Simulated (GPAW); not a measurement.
Entries from a set of simulations; values are calculated unless marked as measured.

## Screening of a field by 1T-MnSe2 monolayer

The cell holds 3 atoms: 2 Se and 1 Mn. Its edges and angles: a = 3.482 Å, b = 3.482 Å, c = 18.877 Å, α = 90.0°, β = 90.0°, γ = 120.0°. Vacuum lies along c.

```yaml
method: GPAW, PAW setups; slab in vacuum (and 2 further levels or steps)
program: GPAW 26.7.0
settings_of_one_run: mode pw, cutoff 400 eV, PBE, k mesh (9, 9), fermi-dirac smearing, smearing width 0.05 eV, nbands 160, dipole on, probe 5.8 Å, vac 8 Å, collinear spin, starting moments 0 4 0 μB
cost: 9 runs, 21 min in all on 1 thread of INTEL XEON PLATINUM 8581C at 2.10GHz (Emerald Rapids), shared host (the runs of this entry)
notes: One magnetic start was tried; another order may lie lower. The layer’s cell and atoms come from the relaxation; spin-orbit coupling and temperature are left out.
work_function_both_faces: 5.08 eV
dipole_along_the_normal: 3.2e-4 e Å, near the numerical noise
induced_dipole_per_field: 0.301 e Å per V/Å
out_of_plane_polarisability_per_area_alpha_eps_0_a: 5.19 Å
```

The field induces 0.301 e Å per V/Å, a polarisable thickness α/(ε0 A) of 5.19 Å beside 2.88 Å between the outermost nuclei. A perfect conductor would give the distance between its two image planes; a dielectric of thickness t gives t(1 - 1/ε). The induced dipole is linear in the field over this range.

[Logs are printed without paths, hosts, clocks, repeated set-up lines and the standing remarks that a program may print on its own settings, such as how far it seeks lower states.]

[Hosts, paths, dates, database ids (printed as entryN), source tags and the programs' standing remarks are cut or masked in the printed files.]
